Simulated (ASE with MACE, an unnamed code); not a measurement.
# Dimethylaluminium chloride on hydroxylated alpha-Al2O3(0001): reaction energies

Which steps of the reaction of dimethylaluminium chloride with hydroxylated alpha-Al2O3(0001) release energy, and how far does that hang on the level of theory?

Calculated with the unnamed code: Kohn-Sham DFT, PBE+D3(BJ), PAW (set soft_2), plane waves; cutoff 420 eV, fermi-dirac smearing of 0.025 eV (for the slabs). Every cell is relaxed with this functional, then solved at fixed geometry with r2SCAN+D4, PBE+D3(BJ) on a denser mesh, PBE, RPBE+D3(BJ) and HSE06+D3(BJ). Cutoffs: 420 eV for PBE+D3(BJ), PBE, RPBE+D3(BJ) and HSE06+D3(BJ); 500 eV for r2SCAN+D4.

**The cells**

The cell holds 76 atoms: 16 Al, 36 O and 24 H. Cell: a = 9.580 Å, b = 9.580 Å, c = 22.300 Å, α = 90.0°, β = 90.0°, γ = 120.0°. It derives from Al2O3 (hydroxylated alpha-Al2O3(0001)). The starting structure: Corundum (0001), 2 x 2 cells, three layers of O, the outer two all OH (lattice constants typed as starting values near PBE's), about 15 Å of vacuum, lower atoms held. Vacuum lies along c. 32 atoms are held.

- Dimethylaluminium chloride on hydroxylated alpha-Al2O3(0001): one whole molecule of dimethylaluminium chloride lowered over an O-H group, eased by MACE.
- Dimethylaluminium chloride after losing CH4 on hydroxylated alpha-Al2O3(0001): the H of one O-H group replaced by the Al fragment of dimethylaluminium chloride less one ligand, eased by MACE.
- Dimethylaluminium chloride fragment with one ligand changed to OH on hydroxylated alpha-Al2O3(0001): the bound fragment with one more ligand replaced by OH, eased by MACE.

Molecules sit alone in boxes of 12 to 16 Å, at Γ at every level, with a smearing of 0.01 eV.

The input of the single point on the relaxed bare surface:

```yaml
crystal:
  lattice:
    - [9.58, 0.0, 0.0]
    - [-4.79, 8.29652, 0.0]
    - [0.0, 0.0, 22.3]
  atoms:
    - { symbol: Al, position: [0.00466, 0.99967, 0.14506] }
    - { symbol: Al, position: [0.34142, 0.17341, 0.22808] }
    - { symbol: Al, position: [0.17243, 0.33447, 0.1296] }
    - { symbol: Al, position: [0.17153, 0.3337, 0.24452] }
    [... 70 atom lines left out ...]
    - { symbol: H, position: [0.75832, 0.74072, 0.31756] }
    - { symbol: H, position: [0.75941, 0.51138, 0.31848] }
kpoints:
  mp_grid: { grid: [1, 1, 1] }
hamiltonian:
  xc: pbe
  dispersion: d3bj
scf:
  occupations: { method: fermi_dirac, width: 0.025 }
output:
  forces: true
  populations: true
  dos:
    method: { smearing: { sigma: 0.08 } }
    de: 0.1
    projected:
      site_lists:
        Al: [Al]
        H: [H]
        O: [O]
        slab: [... 76 sites ...]
  eigenvalues: true
  write_density: true
  write_potential: true
  volumetric_format: npy
```

| cell | formula | k-mesh | relaxation steps | gain on relaxing (eV) | free energy, PBE+D3(BJ) (eV) | Kohn-Sham gap (eV) | time of its runs on this page |
| --- | --- | --- | --- | --- | --- | --- | --- |
| hydroxylated alpha-Al2O3(0001) | Al16H24O36 | 1×1×1 | 3 | 0.02 | -29478.692 | 4.34 | 5 min |
| dimethylaluminium chloride on hydroxylated alpha-Al2O3(0001) | Al17H30C2ClO36 | 1×1×1 | 9 | 0.29 | -31697.413 | 4.05 | 7 min |
| dimethylaluminium chloride after losing CH4 on hydroxylated alpha-Al2O3(0001) | Al17H26CClO36 | 1×1×1 | 38 | 0.62 | -31382.486 | 4.32 | 12 min |
| dimethylaluminium chloride fragment with one ligand changed to OH on hydroxylated alpha-Al2O3(0001) | Al17H24ClO37 | 1×1×1 | 7 | 0.06 | -31667.817 | 4.37 | 5.9 min |
| CH4 | H4C | 1×1×1 | 4 | 0.10 | -315.741 | 8.89 | 54 s |
| H2O | H2O | 1×1×1 | 4 | 0.15 | -599.231 | 6.23 | 52 s |
| dimethylaluminium chloride | AlH6C2Cl | 1×1×1 | 4 | 0.06 | -2217.388 | 5.18 | 2.5 min |

The gap is that between the highest filled and lowest empty Kohn-Sham level; a dash marks none computed or no clear gap. Times come from shared hosts and are rough.

**Reaction energies**

Products less reactants, from the free energies above and their like at the other levels, in eV; negative values release energy:

| change | PBE+D3(BJ) | r2SCAN+D4 | PBE+D3(BJ), denser mesh | PBE | RPBE+D3(BJ) | HSE06+D3(BJ) |
| --- | --- | --- | --- | --- | --- | --- |
| adsorption of dimethylaluminium chloride | -1.33 | - | -1.36 | -0.66 | -1.55 | -1.48 |
| ligand exchange: surface + dimethylaluminium chloride → bound fragment + CH4 | -2.15 | - | -2.16 | -1.63 | -2.60 | -2.34 |
| co-reactant step: bound fragment + H2O → OH + CH4 | -1.84 | -2.03 | -1.83 | -1.94 | -1.72 | -1.90 |

Worked for the first row at PBE+D3(BJ): (-31697.413) − (-29478.692) − (-2217.388) = -1.334 eV (from unrounded energies).

**What the relaxations did**

Bonds are pairs closer than 1.18 times the sum of covalent radii, pairs of two metal atoms left out; a bond counts as made or broken only if it crosses from under that bound to over 1.3 times, or back. All concern the added atoms.

| cell | bonds to the surface at the end | nearest contact (Å) | made in DFT | broken in DFT | largest move (Å) |
| --- | --- | --- | --- | --- | --- |
| dimethylaluminium chloride on hydroxylated alpha-Al2O3(0001) | 1 Al–O | Al–O 1.90 | none | none | 0.78 |
| dimethylaluminium chloride after losing CH4 on hydroxylated alpha-Al2O3(0001) | 2 Al–O | Al–O 1.74 | 1 Al–O | none | 2.33 |
| dimethylaluminium chloride fragment with one ligand changed to OH on hydroxylated alpha-Al2O3(0001) | 2 Al–O | Al–O 1.73 | none | none | 0.28 |

**Findings**

Row 1 releases 1.33 eV at PBE+D3(BJ). The molecule stays whole and bonds to the surface (its most stretched bond, Al–Cl, goes from 2.13 Å in the gas to 2.20 Å). At the same geometries the levels give -1.55 (RPBE+D3(BJ)) to -0.66 eV (PBE), the denser mesh moves it by -0.02 eV and the D3 term supplies -0.67 eV of it. Row 2 releases 2.15 eV at PBE+D3(BJ). At the same geometries the levels give -2.60 (RPBE+D3(BJ)) to -1.63 eV (PBE), the denser mesh leaves it within 0.01 eV and the D3 term supplies -0.52 eV of it. Row 3 releases 1.84 eV at PBE+D3(BJ). At the same geometries the levels give -2.03 (r2SCAN+D4) to -1.72 eV (RPBE+D3(BJ)), the denser mesh leaves it within 0.01 eV and the D3 term supplies +0.10 eV of it. Counted from the adsorbed state, the exchange releases 0.81 eV, with the by-product taken away as gas.

Limits: These are static energies with no barriers, zero-point energy or heat. Where a gas molecule is taken up, its entropy is lost, which at room temperature and above is worth several tenths of an eV to over 1 eV a molecule and isn't counted. All slabs, the starting one too, were first eased by a machine-learned potential, and one starting arrangement a cell was relaxed; others may lie lower. Only one face is changed, and the cells carry no dipole correction. Levels with D3 or D4 differ in the size of their dispersion terms as well as in the functional. The reference for dimethylaluminium chloride is the monomer, though the vapour holds dimers; counting from a dimer would weaken the binding by some tenths of an eV. In some runs the program notes that the exchange-correlation potential is rough where the density is thin.

Runs without a result, left out: r2SCAN+D4, timeout.

Measured cost of this study's runs, whether or not they are used above, on shared hosts:

| program | run | level | formula | atoms | k-mesh | cutoff | hardware | runs | wall time |
| --- | --- | --- | --- | --- | --- | --- | --- | --- | --- |
| unnamed code | SCF | PBE+D3(BJ) | various | 3 to 86 | 1×1×1 to 2×2×1 | 420 eV | 4 threads of Intel Xeon at 2.70GHz | 8 | 3.1 to 39 s each |
| unnamed code | relaxation of atoms | PBE+D3(BJ) | various | 3 to 86 | 1×1×1 | 420 eV | 4 threads of Intel Xeon at 2.70GHz | 7 | 9.4 s to 7.1 min each |
| unnamed code | SCF and DOS | PBE+D3(BJ) | various | 3 to 86 | 1×1×1 | 420 eV | 4 threads of Intel Xeon at 2.70GHz | 7 | 3.5 to 23 s each |
| unnamed code | SCF | r2SCAN+D4 | various | 3 to 86 | 1×1×1 | 500 eV | 4 threads of Intel Xeon at 2.70GHz | 6 | 21 to 54 s each |
| unnamed code | SCF (stopped at its time limit) | r2SCAN+D4 | AlH6C2Cl | 10 | 1×1×1 | 500 eV | 4 threads of Intel Xeon at 2.70GHz | 1 | 67 s |
| unnamed code | SCF | PBE | various | 3 to 86 | 1×1×1 | 420 eV | 4 threads of Intel Xeon at 2.70GHz | 7 | 3.2 to 12 s each |
| unnamed code | SCF | RPBE+D3(BJ) | various | 3 to 86 | 1×1×1 | 420 eV | 4 threads of Intel Xeon at 2.70GHz | 7 | 3.2 to 13 s each |
| unnamed code | SCF | HSE06+D3(BJ) | various | 3 to 86 | 1×1×1 | 420 eV | 4 threads of Intel Xeon at 2.70GHz | 7 | 8.8 s to 2.8 min each |

[Logs are printed without paths, hosts, clocks, repeated set-up lines and the standing remarks that a program may print on its own settings, such as how far it seeks lower states.]

[Hosts, paths, dates, database ids (printed as entryN), source tags and the programs' standing remarks are cut or masked in the printed files.]
